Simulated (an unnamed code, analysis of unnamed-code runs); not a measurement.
# Interstitial H in bcc Nb, hop from a tetrahedral to the next tetrahedral site: migration barrier against experiment, part 2 of 3

How near does this set-up come to the measured migration barrier? Subject: interstitial H in bcc Nb, hop from a tetrahedral to the next tetrahedral site. Set-up: PBE, 32-site cell, PBE lattice, 420 eV, k: 4x4x4 Gamma-centred, zero-point energy of the moving atom added. The model is a cell of 32 host atoms with 1 H put in. The barrier is the energy of the highest image of a climbing band over the relaxed site that the atom leaves.

unnamed code; PBE, 32-site cell, PBE lattice, 420 eV, k: 4x4x4 Gamma-centred, zero-point energy of the moving atom added.

So far: Set-up; Relaxation, charge 0.

### Step 3. Nudged elastic band

A band of images joins the two ends; its highest image climbs to the saddle, whose energy over the site left is the barrier.

This step: plane-wave PAW DFT, PBE; nudged elastic band between two relaxed defect structures at fixed charge.

File neb/input.yaml:

```yaml
crystal:
  lattice:
    - [0.0, 6.61676841, 6.61676841]
    - [6.61676841, 0.0, 6.61676841]
    - [6.61676841, 6.61676841, 0.0]
  atoms:
    - { symbol: Nb, position: [-8.8597e-05, -0.000842358, 0.000842358] }
    - { symbol: Nb, position: [0.124497379, 0.123120221, 0.126927894] }
    - { symbol: Nb, position: [0.250454507, 0.249497379, 0.248120221] }
    - { symbol: Nb, position: [0.37650834, 0.37349166, 0.367051248] }
    - { symbol: Nb, position: [-0.001879779, 0.001927894, 0.500454507] }
    - { symbol: Nb, position: [0.124866301, 0.123928787, 0.626447207] }
    - { symbol: Nb, position: [0.24849166, 0.242051248, 0.757948752] }
    - { symbol: Nb, position: [0.375117043, 0.374882957, 0.876105369] }
    - { symbol: Nb, position: [-0.001071213, 0.501447207, -0.000242295] }
    - { symbol: Nb, position: [0.124309177, 0.625690823, 0.124305272] }
    - { symbol: Nb, position: [0.249882957, 0.751105369, 0.248894631] }
    - { symbol: Nb, position: [0.376447207, 0.874757705, 0.374866301] }
    - { symbol: Nb, position: [-0.001105369, 0.500117043, 0.499882957] }
    - { symbol: Nb, position: [0.117051248, 0.632948752, 0.62650834] }
    - { symbol: Nb, position: [0.248552793, 0.751071213, 0.750133699] }
    - { symbol: Nb, position: [0.374545493, 0.873072106, 0.876879779] }
    - { symbol: Nb, position: [0.500690823, -0.000694728, 0.000694728] }
    - { symbol: Nb, position: [0.625088597, 0.124911403, 0.124157642] }
    - { symbol: Nb, position: [0.749757705, 0.249866301, 0.248928787] }
    - { symbol: Nb, position: [0.876927894, 0.375454507, 0.374497379] }
    - { symbol: Nb, position: [0.500133699, 0.000242295, 0.498552793] }
    - { symbol: Nb, position: [0.626105369, 0.123894631, 0.625117043] }
    - { symbol: Nb, position: [0.750694728, 0.249309177, 0.750690823] }
    - { symbol: Nb, position: [0.875242295, 0.373552793, 0.876071213] }
    - { symbol: Nb, position: [0.500502621, 0.499545493, -0.001927894] }
    - { symbol: Nb, position: [0.626071213, 0.625133699, 0.125242295] }
    - { symbol: Nb, position: [0.750842358, 0.750088597, 0.249911403] }
    - { symbol: Nb, position: [0.874305272, 0.875694728, 0.374309177] }
    - { symbol: Nb, position: [0.507948752, 0.50150834, 0.49849166] }
    - { symbol: Nb, position: [0.626879779, 0.625502621, 0.624545493] }
    - { symbol: Nb, position: [0.748072106, 0.751879779, 0.750502621] }
    - { symbol: Nb, position: [0.874157642, 0.875842358, 0.875088597] }
    - { symbol: H, position: [0.3125, 0.4375, 0.5625] }
basis:
  ecutwfc: 420
  xc_grid: 2
hamiltonian:
  xc: pbe
kpoints:
  mp_grid: { grid: [4, 4, 4] }
scf:
  occupations: { method: methfessel_paxton, width: 0.1 }
  max_iter: 120
output:
  forces: true
neb:
  images: 3
  f_tol: 0.04
  climbing: true
  initial_path: idpp
  max_iterations: 45
  order_check: false
  final_atoms:
    - { symbol: Nb, position: [-0.000460217, -0.000573913, 0.000573913] }
    - { symbol: Nb, position: [0.125685008, 0.123241065, 0.126807246] }
[... 1 atom line left out ...]
    - { symbol: Nb, position: [0.383179381, 0.373612525, 0.366930295] }
[... 1 atom line left out ...]
    - { symbol: Nb, position: [0.125113452, 0.124015208, 0.624996224] }
    - { symbol: Nb, position: [0.251738817, 0.242171961, 0.757828039] }
    - { symbol: Nb, position: [0.375364255, 0.373673735, 0.875950391] }
[... 2 atom lines left out ...]
    - { symbol: Nb, position: [0.250347567, 0.751226459, 0.248773541] }
[... 1 atom line left out ...]
    - { symbol: Nb, position: [-0.007718363, 0.501629142, 0.498370858] }
    - { symbol: Nb, position: [0.123722201, 0.633069705, 0.626387475] }
    - { symbol: Nb, position: [0.24977601, 0.752000602, 0.750381977] }
[... 6 atom lines left out ...]
    - { symbol: Nb, position: [0.624988381, 0.124049609, 0.626326265] }
[... 1 atom line left out ...]
    - { symbol: Nb, position: [0.874124884, 0.375003776, 0.875984792] }
[... 4 atom lines left out ...]
    - { symbol: Nb, position: [0.501336135, 0.500237891, 0.499762109] }
[... 3 atom lines left out ...]
    - { symbol: H, position: [0.187730509, 0.437620833, 0.562379167] }
```

Run with:

```
> dft run input.yaml --threads 4 --pin off --max-ram 14131MiB --backend cpu --events-out ev --progress --plain --runs-dir out
```

Numbers of over 12 decimals in the logs are rounded to 6 here.

Output:

```text
[...]
Warning: neb: disabling space-group detection — the band's intermediate images generally break the endpoint symmetry, so no spatial operation reduces the k-mesh or symmetrises the density, except that a semilocal band can use its path's symmetry ahead of [...]
[...]
NEB image 0
Crystal: 33 atoms, lattice volume = 579.386 Å³
Basis set: ecut = 420 eV, 11311 PW (Γ), exchange–correlation on 128×128×128 points (8 copies of the dense FFT grid, shifted against one another)
Bands: 251, of which v1, the nominal top of the filled ones, is band 209 counted from 1 (208 counted from 0)
Symmetry: 1 space group operations
k-points: 36 of 64 (time reversal used)
[...]
SCF iter   1: F=—  HF=-145689.263123 eV  |F-HF|=—  |Δ(HF+E_count)|=         —  Δρ=3.43e-3  dr2=6.14e-2  ethr=1.77e-3  ⟨swp⟩=6.6  Hψ=36199  notcnv=0
[...]
SCF iter   6: F=-145689.245058 eV  HF=-145689.245058 eV  |F-HF|=6.43e-9  |Δ(HF+E_count)|=   2.01e-7  S|Δr|=    0.00e0  Δρ=1.80e-6  dr2=1.65e-8  ethr=2.40e-11  ⟨swp⟩=4.0  Hψ=27092  notcnv=0
SCF 1 converged in 6 iterations: F = -145689.245058 eV  dr2 = 1.65e-8
[...]
NSCF: frozen V_eff on 36 k-points
NEB image 4
SCF iter   1: F=—  HF=-145689.262866 eV  |F-HF|=—  |Δ(HF+E_count)|=         —  Δρ=3.43e-3  dr2=6.14e-2  ethr=1.77e-3  ⟨swp⟩=6.7  Hψ=35987  notcnv=0
[...]
SCF iter   6: F=-145689.245058 eV  HF=-145689.245058 eV  |F-HF|=6.52e-9  |Δ(HF+E_count)|=   2.13e-7  S|Δr|=    0.00e0  Δρ=1.82e-6  dr2=1.68e-8  ethr=2.40e-11  ⟨swp⟩=4.0  Hψ=27138  notcnv=0
SCF 2 converged in 6 iterations: F = -145689.245058 eV  dr2 = 1.68e-8
[...]
NEB end point (image 0): max|allowed force component| = 1.411e-2 eV/Å (the criterion of neb.relax_end_points is 1.000e-2)
NEB end point (image 4): max|allowed force component| = 1.409e-2 eV/Å (the criterion of neb.relax_end_points is 1.000e-2)
NEB image 1
SCF iter   1: F=—  HF=-145689.130551 eV  |F-HF|=—  |Δ(HF+E_count)|=         —  Δρ=3.53e-3  dr2=8.30e-2  ethr=1.77e-3  ⟨swp⟩=6.7  Hψ=35915  notcnv=0
[...]
SCF iter   6: F=-145689.111153 eV  HF=-145689.111153 eV  |F-HF|=5.73e-9  |Δ(HF+E_count)|=   1.90e-7  S|Δr|=    0.00e0  Δρ=1.92e-6  dr2=1.89e-8  ethr=2.40e-11  ⟨swp⟩=4.0  Hψ=27145  notcnv=0
SCF 3 converged in 6 iterations: F = -145689.111153 eV  dr2 = 1.89e-8
NEB image 2
SCF iter   1: F=—  HF=-145689.016195 eV  |F-HF|=—  |Δ(HF+E_count)|=         —  Δρ=3.60e-3  dr2=1.04e-1  ethr=1.77e-3  ⟨swp⟩=6.7  Hψ=36269  notcnv=0
[...]
SCF iter   6: F=-145688.995018 eV  HF=-145688.995018 eV  |F-HF|=9.66e-9  |Δ(HF+E_count)|=   1.79e-7  S|Δr|=    0.00e0  Δρ=2.24e-6  dr2=2.71e-8  ethr=2.40e-11  ⟨swp⟩=4.0  Hψ=27185  notcnv=0
SCF 4 converged in 6 iterations: F = -145688.995018 eV  dr2 = 2.71e-8
NEB image 3
SCF iter   1: F=—  HF=-145689.130853 eV  |F-HF|=—  |Δ(HF+E_count)|=         —  Δρ=3.52e-3  dr2=8.30e-2  ethr=1.77e-3  ⟨swp⟩=6.7  Hψ=36165  notcnv=0
[...]
SCF iter   6: F=-145689.111153 eV  HF=-145689.111153 eV  |F-HF|=6.43e-9  |Δ(HF+E_count)|=   1.94e-7  S|Δr|=    0.00e0  Δρ=1.95e-6  dr2=2.00e-8  ethr=2.40e-11  ⟨swp⟩=4.0  Hψ=27167  notcnv=0
SCF 5 converged in 6 iterations: F = -145689.111153 eV  dr2 = 2.00e-8
NEB iter   1: max|band force component| = 5.478e-1 eV/Å  barrier→ = 0.2500 eV  barrier← = 0.2500 eV  Δτ_max = 0.1851 Å  (30 SCF iters)
NEB image 1
[...]
SCF iter   7: F=-145689.042476 eV  HF=-145689.042476 eV  |F-HF|=4.66e-10  |Δ(HF+E_count)|=   3.55e-9  S|Δr|=    0.00e0  Δρ=7.23e-7  dr2=2.48e-9  ethr=2.40e-11  ⟨swp⟩=3.1  Hψ=23022  notcnv=0
SCF 6 converged in 7 iterations: F = -145689.042476 eV  dr2 = 2.48e-9
NEB image 2
[...]
SCF iter   1: F=—  HF=-145689.016353 eV  |F-HF|=—  |Δ(HF+E_count)|=         —  Δρ=1.06e-2  dr2=1.69e0  ethr=3.60e-4  ⟨swp⟩=1.1  Hψ=42566  notcnv=0
eigensolver tolerance schedule calibrated: the retry pair's looser diagonalisation under-reported the residual by θ = 0.11 (0.12/decade); [...]
SCF iter   2: F=—  HF=-145688.908400 eV  |F-HF|=—  |Δ(HF+E_count)|=   1.08e-1  S|Δr|=    0.00e0  Δρ=6.00e-3  dr2=4.49e-1  ethr=2.86e-4  ⟨swp⟩=1.0  Hψ=9036  notcnv=0
[...]
SCF iter   7: F=-145688.867282 eV  HF=-145688.867282 eV  |F-HF|=1.19e-9  |Δ(HF+E_count)|=   3.23e-9  S|Δr|=    0.00e0  Δρ=9.40e-7  dr2=4.26e-9  ethr=1.69e-11  ⟨swp⟩=4.0  Hψ=25428  notcnv=0
SCF 7 converged in 7 iterations: F = -145688.867282 eV  dr2 = 4.26e-9
NEB image 3
[...]
SCF iter   7: F=-145689.042468 eV  HF=-145689.042468 eV  |F-HF|=4.07e-10  |Δ(HF+E_count)|=   3.52e-9  S|Δr|=    0.00e0  Δρ=7.23e-7  dr2=2.47e-9  ethr=2.40e-11  ⟨swp⟩=3.1  Hψ=23128  notcnv=0
SCF 8 converged in 7 iterations: F = -145689.042468 eV  dr2 = 2.47e-9
NEB iter   2: max|band force component| = 1.409e0 eV/Å  barrier→ = 0.3778 eV  barrier← = 0.3778 eV  Δτ_max = 0.0933 Å  (21 SCF iters)
NEB image 1
[...]
SCF iter   6: F=-145689.179270 eV  HF=-145689.179270 eV  |F-HF|=2.10e-8  |Δ(HF+E_count)|=   6.32e-8  S|Δr|=    0.00e0  Δρ=3.09e-6  dr2=5.55e-8  ethr=2.40e-11  ⟨swp⟩=2.9  Hψ=30771  notcnv=0
SCF 9 converged in 6 iterations: F = -145689.179270 eV  dr2 = 5.55e-8
NEB image 2
[...]
SCF iter   6: F=-145689.092552 eV  HF=-145689.092552 eV  |F-HF|=4.65e-8  |Δ(HF+E_count)|=   1.04e-7  S|Δr|=    0.00e0  Δρ=3.85e-6  dr2=9.81e-8  ethr=2.40e-11  ⟨swp⟩=3.0  Hψ=32360  notcnv=0
SCF 10 converged in 6 iterations: F = -145689.092552 eV  dr2 = 9.81e-8
NEB image 3
[...]
SCF iter   6: F=-145689.179270 eV  HF=-145689.179270 eV  |F-HF|=2.06e-8  |Δ(HF+E_count)|=   6.48e-8  S|Δr|=    0.00e0  Δρ=3.09e-6  dr2=5.51e-8  ethr=2.40e-11  ⟨swp⟩=3.0  Hψ=30875  notcnv=0
SCF 11 converged in 6 iterations: F = -145689.179270 eV  dr2 = 5.51e-8
NEB iter   3: max|band force component| = 9.652e-2 eV/Å  barrier→ = 0.1525 eV  barrier← = 0.1525 eV  CI = image 2  Δτ_max = 0.0298 Å  (18 SCF iters)
[...]
NEB iter   4: max|band force component| = 2.652e-2 eV/Å  barrier→ = 0.1451 eV  barrier← = 0.1451 eV  CI = image 2  Δτ_max = 0.0168 Å  (16 SCF iters)
NEB image 2
[...]
SCF iter   5: F=-145689.101025 eV  HF=-145689.101025 eV  |F-HF|=5.76e-9  |Δ(HF+E_count)|=   2.66e-8  S|Δr|=    0.00e0  Δρ=1.30e-6  dr2=1.14e-8  ethr=2.40e-11  ⟨swp⟩=3.9  Hψ=25093  notcnv=0
SCF 15 converged in 5 iterations: F = -145689.101025 eV  dr2 = 1.14e-8
NEB image 1
[...]
NEB image 3
[...]
NEB image 2
[...]
NEB iter   5: max|band force component| = 3.052e-2 eV/Å  barrier→ = 0.1440 eV  barrier← = 0.1440 eV  CI = image 2  Δτ_max = 0.0000 Å  (5 SCF iters)
SCF converged after 5 iterations
[...]
Free energy (F): -145689.101025 eV
[...]
Internal energy: -145689.101282 eV  (E = F + TS)
E sigma→0 (E₀):  -145689.101089 eV
Entropy (-TS):   0.000257 eV (0.008 meV/atom)
Fermi energy:    17.707876 eV
[...]
--- Forces (eV/Å), atoms counted from 1 ---
  atom   1  Nb     0.00003521    -0.00466667    -0.00861684
  atom   2  Nb     0.00555170     0.00414819    -0.00414749
  [... 1 atom left out ...]
  atom   4  Nb     0.01389929     0.00169474    -0.00169523
  [... 2 atoms left out ...]
  atom   7  Nb    -0.00009985     0.00182353    -0.00182372
  atom   8  Nb     0.00129497     0.00075162     0.00041324
  [... 2 atoms left out ...]
  atom  11  Nb    -0.00010820    -0.00461458     0.00461435
  [... 1 atom left out ...]
  atom  13  Nb    -0.00001168     0.00030847    -0.00409595
  atom  14  Nb    -0.01328240     0.00154114    -0.00153949
  [... 7 atoms left out ...]
  atom  22  Nb    -0.00127669     0.00033947     0.00051146
  [... 3 atoms left out ...]
  atom  26  Nb     0.00240245     0.00278809     0.00262735
  [... 2 atoms left out ...]
  atom  29  Nb    -0.00001075     0.00409593    -0.00030831
  [... 3 atoms left out ...]
  atom  33  H     -0.00229293    -0.00142348     0.00142335
  max |Σ_I F_I| component: 5.47e-6 eV/Å
--- Band table (eV; the first three rows and the last of 36) ---
[...]
[... further k-points left out ...]
this run last wrote the band of iteration 5 to <dir>; this run last wrote the band within `neb.f_tol` of iteration 4 to <dir>
--- NEB band (5 images, 5 band iterations, 90 SCF iterations) ---
  forward barrier  = 0.144033 eV
  backward barrier = 0.144033 eV
  lagrangian_above_aufbau_ev (what the smearing adds, to first order; not taken off the barriers): saddle image -0.000009 eV, end points +0.004197 and +0.004196 eV
  climbing image's point = of an order that was not read
  energies are F+E_penalty+E_count in eV, relative to image 0
  image     s (Å)  Δ vs image 0  max|band force component| (eV/Å)
      0    0.0000      0.000000                                 —
      1    0.3255      0.062374                          3.052e-2
  *   2    0.6510      0.144033                          1.390e-2
      3    0.9764      0.062373                          3.052e-2
      4    1.3019     -0.000000                                 —
  climbing-image geometry (image 2):
  cell:  # Å, volume = 579.3857 Å³
    - [0.0, 6.61676841, 6.61676841]
    - [6.61676841, 0.0, 6.61676841]
    - [6.61676841, 6.61676841, 0.0]
  atoms:
    - { symbol: Nb, position: [0.002426, -0.000973, 0.000969] }
    - { symbol: Nb, position: [0.124415, 0.123811, 0.127590] }
    - { symbol: Nb, position: [0.253014, 0.247514, 0.246948] }
    - { symbol: Nb, position: [0.386513, 0.367619, 0.359585] }
    - { symbol: Nb, position: [-0.003392, 0.005498, 0.501516] }
    - { symbol: Nb, position: [0.126384, 0.125356, 0.624861] }
    - { symbol: Nb, position: [0.250113, 0.243988, 0.756017] }
    - { symbol: Nb, position: [0.373844, 0.375146, 0.874640] }
    - { symbol: Nb, position: [-0.002863, 0.502240, 0.003716] }
    - { symbol: Nb, position: [0.125014, 0.624056, 0.126873] }
    - { symbol: Nb, position: [0.250116, 0.750691, 0.249308] }
    - { symbol: Nb, position: [0.375219, 0.873126, 0.375935] }
    - { symbol: Nb, position: [0.002899, 0.499367, 0.500633] }
    - { symbol: Nb, position: [0.113702, 0.640441, 0.632387] }
    - { symbol: Nb, position: [0.247219, 0.753054, 0.752480] }
    - { symbol: Nb, position: [0.375819, 0.872409, 0.876183] }
    - { symbol: Nb, position: [0.497809, -0.000973, 0.000969] }
    - { symbol: Nb, position: [0.628938, 0.120801, 0.121554] }
    - { symbol: Nb, position: [0.752755, 0.247514, 0.246948] }
    - { symbol: Nb, position: [0.874061, 0.375404, 0.376704] }
    - { symbol: Nb, position: [0.503099, -0.003723, 0.497755] }
    - { symbol: Nb, position: [0.623629, 0.125356, 0.624861] }
    - { symbol: Nb, position: [0.750114, 0.250747, 0.749255] }
    - { symbol: Nb, position: [0.876601, 0.375146, 0.874640] }
    - { symbol: Nb, position: [0.503621, 0.498487, -0.005499] }
    - { symbol: Nb, position: [0.624288, 0.624056, 0.126873] }
    - { symbol: Nb, position: [0.750120, 0.746212, 0.253780] }
    - { symbol: Nb, position: [0.875950, 0.873126, 0.375935] }
    - { symbol: Nb, position: [0.497332, 0.499367, 0.500633] }
    - { symbol: Nb, position: [0.626175, 0.623292, 0.624588] }
    - { symbol: Nb, position: [0.747478, 0.753054, 0.752480] }
    - { symbol: Nb, position: [0.871299, 0.878442, 0.879190] }
    - { symbol: H, position: [0.250093, 0.449844, 0.550201] }
```

Wall time 50 min (4 threads of Arm Neoverse V1, shared host); peak memory 11 GiB.

The path, image by image:

```csv
image,path (Å),energy (eV),"H33: x, y, z (Å)"
0,0.000,0.0000,"6.617, 5.790, 4.963"
1,0.326,0.0624,"6.616, 5.529, 4.851"
2,0.651,0.1440,"6.617, 5.295, 4.631"
3,0.976,0.0624,"6.616, 5.075, 4.398"
4,1.302,0.0000,"6.617, 4.963, 4.138"
```

Numbers from this step:

```yaml
free_energy: -145689.1010 eV
barrier_forward: 0.1440 eV
barrier_backward: 0.1440 eV
```

(Part 2 of 3 ends here.)

[Logs are printed without paths, hosts, clocks, repeated set-up lines and the standing remarks that a program may print on its own settings, such as how far it seeks lower states.]

[Hosts, paths, dates, database ids (printed as entryN), source tags and the programs' standing remarks are cut or masked in the printed files.]

[For some hosts the program warned that the k-mesh of the response run may be too coarse for force constants and the static dielectric constant; such warnings are not shown here.]
